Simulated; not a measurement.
## SnO2 (2H monolayer): the gap up the ladder of methods

Which level of theory is worth its cost for the gap of SnO2 (2H monolayer)?

Program: an electronic-structure code. Level of theory: density functionals, hybrids and G0W0, plane waves, PAW. Results are calculated unless marked as measured.

**1. Starting point**

The cell holds 3 atoms: 1 Sn and 2 O. Its edges and angles: a = 3.063 Å, b = 3.063 Å, c = 28.100 Å, α = 90.0°, β = 90.0°, γ = 120.0°. Vacuum lies along c.

The structure was relaxed with PBEsol. The runs that relaxed it are not among those shown. The Coulomb interaction is cut off across the vacuum.

**2. PBEsol on the 9×9×1 mesh**

Levels along a band path, at the cheap level, show where the edges lie and whether the meshes to come will hold them.

This step: DFT, PBEsol, plane waves, PAW; PAW set soft_1.

Contents of input.yaml:

```yaml
crystal:
  lattice:
    - [3.0633657874, 0.0, 0.0]
    - [-1.5316828937, 2.652952593, 0.0]
    - [0.0, 0.0, 28.1]
  atoms:
    - { symbol: Sn, position: [0.3333333333, 0.6666666667, 0.5] }
    - { symbol: O, position: [0.6666666667, 0.3333333333, 0.5434533073] }
    - { symbol: O, position: [0.6666666667, 0.3333333333, 0.4565466927] }
  periodic: [true, true, false]
kpoints:
  mp_grid: { grid: [9, 9, 1] }
  band_path:
    path:
      - [0, 0, 0]
      - [0.5, 0, 0]
      - [0.3333333333333, 0.3333333333333, 0]
      - [0, 0, 0]
    npoints: 10
hamiltonian:
  xc: pbesol
  pseudopotentials: { kind: paw, paw: { folder: soft_1 }, xc_functional: pbe }
scf:
  occupations: { method: fermi_dirac, width: 0.02 }
  n_extra_bands: 5
output:
  eigenvalues: true
  forces: true
  stress: true
  write_density: true
  write_potential: true
  elf: true
  volumetric_format: npy
```

Launch:

```
$ dft run input.yaml --threads 8 --pin off --max-ram 17510MiB --backend cpu --events-out ev --progress --plain --runs-dir out
```

Numbers of over 12 decimals in the logs are rounded to 6 here.

What it wrote:

```text
scf.n_extra_bands = 5 over 13 filled bands (N_el = 26.0): the run solves 18 bands
Engine: dft, aarch64-unknown-linux-gnu
Pseudopotentials: kind: paw
Pseudopotential: Sn, paw, valence charge 14, recommended cutoff 420 eV (normal), soft_1/Sn.paw
Pseudopotential: O, paw, valence charge 6, recommended cutoff 420 eV (normal), soft_1/O.paw
Functional definition: PBEsol
  exchange = pbesol_x
  correlation = pbesol_c
Crystal: 3 atoms, lattice volume = 228.368 Å³
Basis set: ecut = 420 eV, 4437 PW (Γ), exchange–correlation on 48×48×384 points (8 copies of the dense FFT grid, shifted against one another)
Bands: 18, of which v1, the nominal top of the filled ones, is band 13 counted from 1 (12 counted from 0)
Symmetry: 12 space group operations
Space group: P-6m2 (ITA 187), of the structure as read, at distance tolerance 6.1e-5 Å
k-points: 12 of 81 (time reversal used)
Non-local potential: Sn, projectors of the file, l = 0: 2, l = 1: 2, l = 2: 2, l = 3: 1
Non-local potential: O, projectors of the file, l = 0: 2, l = 1: 2, l = 2: 1
PAW form: soft (Blöchl's): semilocal exchange-correlation on the pseudo side does not see the compensation charge
PAW frozen core: Sn, regenerated for the run's functional, and the local potential with it (the file was generated under x = pbe(κ = 0.804, μ = 0.219515), c = pbe(β = 0.066725))
PAW frozen core: O, regenerated for the run's functional, and the local potential with it (the file was generated under x = pbe(κ = 0.804, μ = 0.219515), c = pbe(β = 0.066725))
PAW one-centre angular grid: Sn, 590 points (default); XC on 64 Gauss nodes
PAW one-centre angular grid: O, 110 points (default); XC on 64 Gauss nodes
Initial density: superposition of atomic densities (neutral atoms: chi_scale 0, normalization atom)
Initial wavefunctions: pseudopotential atomic-orbital guess
Functional: x = pbesol(κ = 0.804, μ = 0.123457), c = pbesol(β = 0.046)
SCF iter   1: F=—  HF=-7072.195726 eV  |F-HF|=—  |Δ(HF+E_count)|=         —  Δρ=5.87e-2  dr2=9.59e0  ethr=3.10e-3  ⟨swp⟩=13.3  Hψ=1974  notcnv=0
preconditioner: auto → none  [insulator: Δε(μ)=2.406 eV  Ē_g=19.554 eV  σ=0.020 eV  W_gap=1.00  n_scr=16 (ndim 8)  ℏωp=12.5 eV  f_vac=0.795  D(μ)=0.00/eV (n_scr^D=0)  ε∞_Penn≈1.4]
SCF iter   2: F=—  HF=-7070.783496 eV  |F-HF|=—  |Δ(HF+E_count)|=    1.41e0  Δρ=4.97e-2  dr2=4.49e0  ethr=3.10e-3  ⟨swp⟩=5.8  Hψ=883  notcnv=0  defer=12
preconditioner: auto → LDOS  [insulator: Δε(μ)=0.683 eV  Ē_g=19.938 eV  σ=0.020 eV  W_gap=0.77  n_scr=16 (ndim 8)  ℏωp=12.5 eV  f_vac=0.803  D(μ)=1.08/eV (n_scr^D=8)  ε∞_Penn≈1.4  β→1.0]
SCF iter   3: F=—  HF=-7069.615775 eV  |F-HF|=—  |Δ(HF+E_count)|=    1.17e0  Δρ=5.59e-3  dr2=4.15e-2  ethr=3.10e-3  ⟨swp⟩=4.9  Hψ=760  notcnv=0  defer=11
SCF iter   4: F=—  HF=-7069.611264 eV  |F-HF|=—  |Δ(HF+E_count)|=   4.51e-3  Δρ=7.05e-4  dr2=1.29e-3  ethr=1.60e-4  ⟨swp⟩=4.0  Hψ=601  notcnv=0  defer=11
SCF iter   5: F=—  HF=-7069.610913 eV  |F-HF|=—  |Δ(HF+E_count)|=   3.51e-4  Δρ=1.54e-4  dr2=2.05e-5  ethr=4.96e-6  ⟨swp⟩=3.7  Hψ=565  notcnv=0  defer=11
SCF iter   6: F=—  HF=-7069.611096 eV  |F-HF|=—  |Δ(HF+E_count)|=   1.84e-4  Δρ=3.69e-5  dr2=1.84e-6  ethr=7.89e-8  ⟨swp⟩=3.8  Hψ=585  notcnv=0  defer=11
SCF iter   7: F=-7069.611107 eV  HF=-7069.611106 eV  |F-HF|=1.70e-7  |Δ(HF+E_count)|=   9.99e-6  Δρ=3.91e-6  dr2=2.46e-8  ethr=3.85e-10  ⟨swp⟩=28.9  Hψ=2995  notcnv=0
SCF 1 converged in 7 iterations: F = -7069.611107 eV  dr2 = 2.46e-8
[...]
NSCF: frozen V_eff on 31 k-points
WARN: The output density's exchange-correlation potential varies sharply where the density is thin. Do not read a vacuum level from v_tot or v_xc, or from such a field of the output density. On a cell that repeats whose density bears no net charge and no dipole along the vacuum's axis use v_es (v_loc + v_h of the components); under efield.dipole_correction with no amplitude use v_es + v_field, which holds any externa [...]
SCF converged after 7 iterations
Free energy (F): -7069.611107 eV
Harris-Foulkes:  -7069.611106 eV  (|F-HF|=1.70e-7)
Internal energy: -7069.611107 eV  (E = F + TS)
E sigma→0 (E₀):  -7069.611107 eV
Fermi energy:    -8.149347 eV
--- Per-component energies (eV) ---
  E_band       = -527.341198
  E_kinetic    = 504.380706
  E_local      = -46096.212100  (includes V_loc(G=0)·N_el)
  E_nonlocal   = 252.161868
  E_hartree    = 22742.920289
  E_xc         = -265.097354
  E_vxc        = -260.751771  (∫ρ·V_xc dr)
  E_paw        = -4611.728623  (= ΣΔE_a)
  E_vpaw       = -412.767374  (= ΣTr[D̂ρ^β])
  E_aug_tail   = 0.001715  (compensation charges beyond the density's cutoff)
  E_ewald      = 20403.606976
  E_core_change = 0.355415  (= ΣΔE_core)
  E_smearing   = -0.000000  (= −TS)
  E_closure    = -0.000000  (closes the sum)
  Σ components = -7069.611107   (vs F -7069.611107, Δ=0.00e0)
--- Forces (eV/Å), atoms counted from 1 ---
  atom   1  Sn    -0.00000000     0.00000000     0.00000000
  atom   2  O      0.00000000    -0.00000000     0.00038874
  atom   3  O      0.00000000    -0.00000000    -0.00038874
  max |Σ_I F_I| component: 1.85e-17 eV/Å
--- 2D stress c σ (N/m, compression-positive) ---
        0.039884       0.000000       0.000000
        0.000000       0.039884       0.000000
        0.000000       0.000000       0.000000
  P = ½ c Tr σ = 0.0399 N/m
--- Band table (eV; the first three rows and the last of 12) ---
  k-point 0: bands = [... 9 lower, -9.8903, -9.3345, -9.3345, -9.2366, -7.8188, -2.6919, -0.2640 (-0.2712°), -0.0530, ... 1 higher]
  k-point 1: bands = [... 9 lower, -10.0631, -9.8086, -9.3549, -9.1593, -7.1233, -2.0973, -0.0409 (-0.0464°), 0.2091, ... 1 higher]
  k-point 2: bands = [... 9 lower, -10.7872, -10.4840, -9.4062, -8.9703, -6.0644, -1.0384, -0.8105 (-0.8105°), 0.7143, ... 1 higher]
  k-point 11: bands = [... 9 lower, -11.9047, -11.6040, -10.5058, -8.5110, -3.6576, -3.5801, 1.4827, 2.0860, ... 1 higher]
  ° read free of the cell's end (the report's vacuum.weakly_bound_levels)
```

It took 1.7 s on 8 threads of Arm Neoverse V2, shared host; peak memory 0.59 GiB.

This step gave:

```yaml
filled_bands: 13
gap: 0.6922 eV
valence_top_at: K
conduction_bottom_at: Γ
least_direct_gap: 1.418 eV
cell_height: 28.10 Å
thickness_between_outer_atoms: 2.442 Å
ionisation_potential_top_face: 8.511 eV
electron_affinity_top_face: 7.819 eV
```

The gap is indirect, with the least direct gap 0.73 eV higher.

**3. PBEsol+SOC on the 9×9×1 mesh**

The many-body steps leave out spin-orbit coupling, so its effect is taken from a two-component run, with twice the bands.

This step: DFT, PBEsol with spin-orbit coupling, plane waves, PAW; PAW set soft_1.

input.yaml, the sections that differ from step 2:

```yaml
hamiltonian:
  xc: pbesol
  pseudopotentials: { kind: paw_fr, paw: { folder: soft_1 }, xc_functional: pbe }
scf:
  occupations: { method: fermi_dirac, width: 0.02 }
  n_extra_bands: 10
magnetization:
  noncollinear: true
  spin_orbit: true
output:
  eigenvalues: true
  forces: true
  stress: true
# crystal, kpoints: as in step 2
```

What it wrote:

```text
[...]
non-collinear run that drives no moment, with spin-orbit: no starting moment large enough to seed its density (crystal.atoms[].spin), no starting occupations that ask for one, no magnetisation constraint and no magnetic field, so the semilocal B_xc is pinned to zero
Crystal: 3 atoms, lattice volume = 228.368 Å³
Basis set: ecut = 420 eV, 4437 PW (Γ), exchange–correlation on 48×48×384 points (8 copies of the dense FFT grid, shifted against one another)
Bands: 36, of which v1, the nominal top of the filled ones, is band 26 counted from 1 (25 counted from 0)
Symmetry: 12 space group operations + 12 with time reversal
[...]
k-points: 12 of 81 (time reversal used)
Projection manifold: j_resolved (fully-relativistic pseudo-atomic orbitals)
[...]
--- Forces (eV/Å), atoms counted from 1 ---
  atom   1  Sn    -0.00000000     0.00000000     0.00000000
  atom   2  O      0.00000000    -0.00000000    -0.00051270
  atom   3  O      0.00000000    -0.00000000     0.00051270
  max |Σ_I F_I| component: 3.70e-17 eV/Å
--- 2D stress c σ (N/m, compression-positive) ---
        0.007689       0.000000       0.000000
        0.000000       0.007689       0.000000
        0.000000       0.000000       0.000000
  P = ½ c Tr σ = 0.0077 N/m
--- Band table (eV; the first three rows and the last of 12) ---
  k-point 0: bands = [... 22 lower, -9.3183, -9.3183, -9.2356, -9.2356, -7.8146, -7.8146, -2.7206, -2.7206, ... 6 higher]
  k-point 1: bands = [... 22 lower, -9.3537, -9.3537, -9.1591, -9.1591, -7.1200, -7.1200, -2.1286, -2.1286, ... 6 higher]
  k-point 2: bands = [... 22 lower, -9.4051, -9.4051, -8.9704, -8.9704, -6.0618, -6.0618, -1.1446, -1.1446, ... 6 higher]
  k-point 11: bands = [... 22 lower, -10.5064, -10.4997, -8.5134, -8.5086, -3.7330, -3.5902, -3.5830, -3.5647, ... 6 higher]
  ° read free of the cell's end (the report's vacuum.weakly_bound_levels)
[key lines of the parts left out:]
SCF converged after 8 iterations
Magnetization: |M| = 0.0000 μB,  M = (+0.0000, +0.0000, +0.0000) μB
Free energy (F): -7071.694602 eV
Fermi energy:    -8.147174 eV
```

Wall time 9.7 s (8 threads); peak memory 1.4 GiB; 73 s of CPU time.

Numbers from this step:

```yaml
filled_bands: 26
gap: 0.6940 eV
valence_top_at: K
conduction_bottom_at: Γ
least_direct_gap: 1.421 eV
cell_height: 28.10 Å
thickness_between_outer_atoms: 2.442 Å
ionisation_potential_top_face: 8.509 eV
electron_affinity_top_face: 7.815 eV
```

The gap is that of PBEsol.

**4. r2SCAN on the 9×9×1 mesh**

r2SCAN sits between gradient functionals and hybrids in what it does to gaps, at little more than semilocal cost.

This step: DFT, r2SCAN, plane waves, PAW; PAW set soft_1.

Contents of input.yaml:

```yaml
crystal:
  lattice:
    - [3.0633657874, 0.0, 0.0]
    - [-1.5316828937, 2.652952593, 0.0]
    - [0.0, 0.0, 28.1]
  atoms:
    - { symbol: Sn, position: [0.3333333333, 0.6666666667, 0.5] }
    - { symbol: O, position: [0.6666666667, 0.3333333333, 0.5434533073] }
    - { symbol: O, position: [0.6666666667, 0.3333333333, 0.4565466927] }
  periodic: [true, true, false]
kpoints:
  mp_grid: { grid: [9, 9, 1] }
  band_path:
    path: [[0.0, 0.0, 0.0], [0.5, 0.0, 0.0], [0.3333333333, 0.3333333333, 0.0]]
    npoints: 1
hamiltonian:
  xc: r2scan
  pseudopotentials: { kind: paw, paw: { folder: soft_1 } }
scf:
  occupations: { method: fixed }
  n_extra_bands: 5
output:
  eigenvalues: true
  forces: true
  stress: true
  write_density: true
  write_potential: true
  elf: true
  volumetric_format: npy
```

What it wrote:

```text
[...]
Crystal: 3 atoms, lattice volume = 228.368 Å³
Basis set: ecut = 500 eV, 5875 PW (Γ), exchange–correlation on 96×96×864 points (64 copies of the dense FFT grid, shifted against one another)
Bands: 18, of which v1, the nominal top of the filled ones, is band 13 counted from 1 (12 counted from 0)
Symmetry: 12 space group operations
[...]
k-point 1: bands = [... 9 lower, -10.4729, -10.1977, -9.7538, -9.5734, -7.1209, -1.6397 (-1.6397°), 0.2636 (0.2243°), 0.4277, ... 1 higher]
  k-point 2: bands = [... 9 lower, -11.1691, -10.8947, -9.8053, -9.3834, -6.0084, -0.5896 (-0.5896°), -0.3178 (-0.3178°), 1.0394, ... 1 higher]
  k-point 11: bands = [... 9 lower, -12.2788, -12.0567, -10.9081, -8.9224, -3.4267, -3.3080, 2.0030, 2.7457, ... 1 higher]
  ° read free of the cell's end (the report's vacuum.weakly_bound_levels)
[key lines of the parts left out:]
SCF converged after 9 iterations
Free energy (F): -7173.889507 eV
Fermi energy:    -8.922369 eV
P = ½ c Tr σ = -0.3145 N/m
```

Run time: 2.7 s. Hardware: 8 threads; peak memory 0.99 GiB; 19 s of CPU time.

This step gave:

* gap: 1.109 eV
* valence top at: K
* conduction bottom at: Γ
* least direct gap: 1.839 eV
* ionisation potential (top face): 8.922 eV
* electron affinity (top face): 7.814 eV

The gap stands +0.42 eV against PBEsol.

**5. HSE06 on the 6×6×1 mesh**

HSE06 mixes in a quarter of exact exchange at short range. Exchange couples all pairs of k points, which makes a full band path dear, so levels are read on the mesh and at chosen points.

This step: DFT, HSE06, plane waves, PAW; PAW set soft_1.

Edit input.yaml of step 4 so:

```diff
@@ -11,3 +11,3 @@
 kpoints:
-  mp_grid: { grid: [9, 9, 1] }
+  mp_grid: { grid: [6, 6, 1] }
   band_path:
@@ -16,3 +16,3 @@
 hamiltonian:
-  xc: r2scan
+  xc: hse06
   pseudopotentials: { kind: paw, paw: { folder: soft_1 } }
@@ -21,9 +21,4 @@
   n_extra_bands: 5
+  convergence: { dr2_threshold: 1.0e-10 }
 output:
   eigenvalues: true
-  forces: true
-  stress: true
-  write_density: true
-  write_potential: true
-  elf: true
-  volumetric_format: npy
```

What it wrote:

```text
[...]
davidson cushion auto → on  (no smearing: the cushion is to keep the highest requested band from converging to the state above it; pin scf.eigensolver.cushion to override)
Crystal: 3 atoms, lattice volume = 228.368 Å³
Basis set: ecut = 420 eV, 4437 PW (Γ)
Bands: 18, of which v1, the nominal top of the filled ones, is band 13 counted from 1 (12 counted from 0)
Symmetry: 12 space group operations
[...]
k-points: 7 of 36 (time reversal used)
[...]
k-point 0: bands = [... 9 lower, -11.0136, -10.5195, -10.4372, -10.4372, -7.7304, -2.1718, -0.1990, 0.0056, ... 1 higher]
  k-point 1: bands = [... 9 lower, -11.4336, -11.4066, -10.4891, -10.3445, -6.3978, -0.9206, 0.2641, 0.6209, ... 1 higher]
  k-point 2: bands = [... 9 lower, -12.9641, -12.1417, -10.5895, -10.0050, -4.8704, -2.1896, 1.1022, 2.0013, ... 1 higher]
  k-point 6: bands = [... 9 lower, -13.1717, -13.0747, -11.7167, -9.7583, -3.2311, -2.9263, 2.3601, 3.0702, ... 1 higher]
  the weakly bound empty levels are not read free of the cell's end (exact_exchange)
[key lines of the parts left out:]
Free energy (F): -7160.481999 eV
Fermi energy:    -9.758347 eV
```

It took 13 s on 8 threads; peak memory 2.4 GiB.

Numbers from this step:

```
gap                             : 2.028 eV
valence top at                  : K
conduction bottom at            : Γ
least direct gap                : 2.707 eV
ionisation potential (top face) : 9.758 eV
electron affinity (top face)    : 7.730 eV
```

The gap stands +1.34 eV against PBEsol.

**6. PBE0 on the 6×6×1 mesh**

PBE0 differs from HSE06 by long-range exchange, so the pair shows what that tail is worth.

This step: DFT, PBE0, plane waves, PAW; PAW set soft_1.

Edit input.yaml of step 5 so:

```diff
@@ -16,3 +16,3 @@
 hamiltonian:
-  xc: hse06
+  xc: pbe0
   pseudopotentials: { kind: paw, paw: { folder: soft_1 } }
@@ -21,3 +21,2 @@
   n_extra_bands: 5
-  convergence: { dr2_threshold: 1.0e-10 }
 output:
```

What it wrote:

```text
[...]
Crystal: 3 atoms, lattice volume = 228.368 Å³
Basis set: ecut = 420 eV, 4437 PW (Γ)
Bands: 18, of which v1, the nominal top of the filled ones, is band 13 counted from 1 (12 counted from 0)
Symmetry: 12 space group operations
[...]
k-points: 7 of 36 (time reversal used)
[...]
k-point 0: bands = [... 9 lower, -11.3984, -10.9279, -10.8392, -10.8392, -7.4064, -1.8206, -0.0398, 0.1125, ... 1 higher]
  k-point 1: bands = [... 9 lower, -11.8431, -11.7979, -10.8925, -10.7544, -6.0480, -0.5654, 0.4700, 0.7322, ... 1 higher]
  k-point 2: bands = [... 9 lower, -13.3822, -12.5414, -10.9941, -10.4146, -4.5035, -1.8218, 1.4585, 2.2083, ... 1 higher]
  k-point 6: bands = [... 9 lower, -13.5900, -13.4851, -12.1285, -10.1683, -2.8611, -2.5448, 2.7454, 3.4496, ... 1 higher]
  the weakly bound empty levels are not read free of the cell's end (exact_exchange)
[key lines of the parts left out:]
Free energy (F): -7159.911214 eV
Fermi energy:    -10.168299 eV
```

It took 12 s on 8 threads; peak memory 2.4 GiB.

Numbers from this step:

```yaml
gap: 2.762 eV
valence_top_at: K
conduction_bottom_at: Γ
least_direct_gap: 3.433 eV
ionisation_potential_top_face: 10.17 eV
electron_affinity_top_face: 7.406 eV
```

The gap stands +2.07 eV against PBEsol.

(Continued in part 2 of 2.)

[Paths, hosts, dates, memory and timing lines, banners, echoed tables and standing remarks are left out of the program output.]

[Logs are printed without paths, hosts, clocks, repeated set-up lines and the standing remarks that a program may print on its own settings, such as how far it seeks lower states.]

[Runs of the session that timed out or met a known fault of the program may be left out.]

[Cells called generated may have been cut or substituted from an entry of the Crystallography Open Database or the Materials Project.]

[Hosts, paths, dates, database ids (printed as entryN), source tags and the programs' standing remarks are cut or masked in the printed files.]
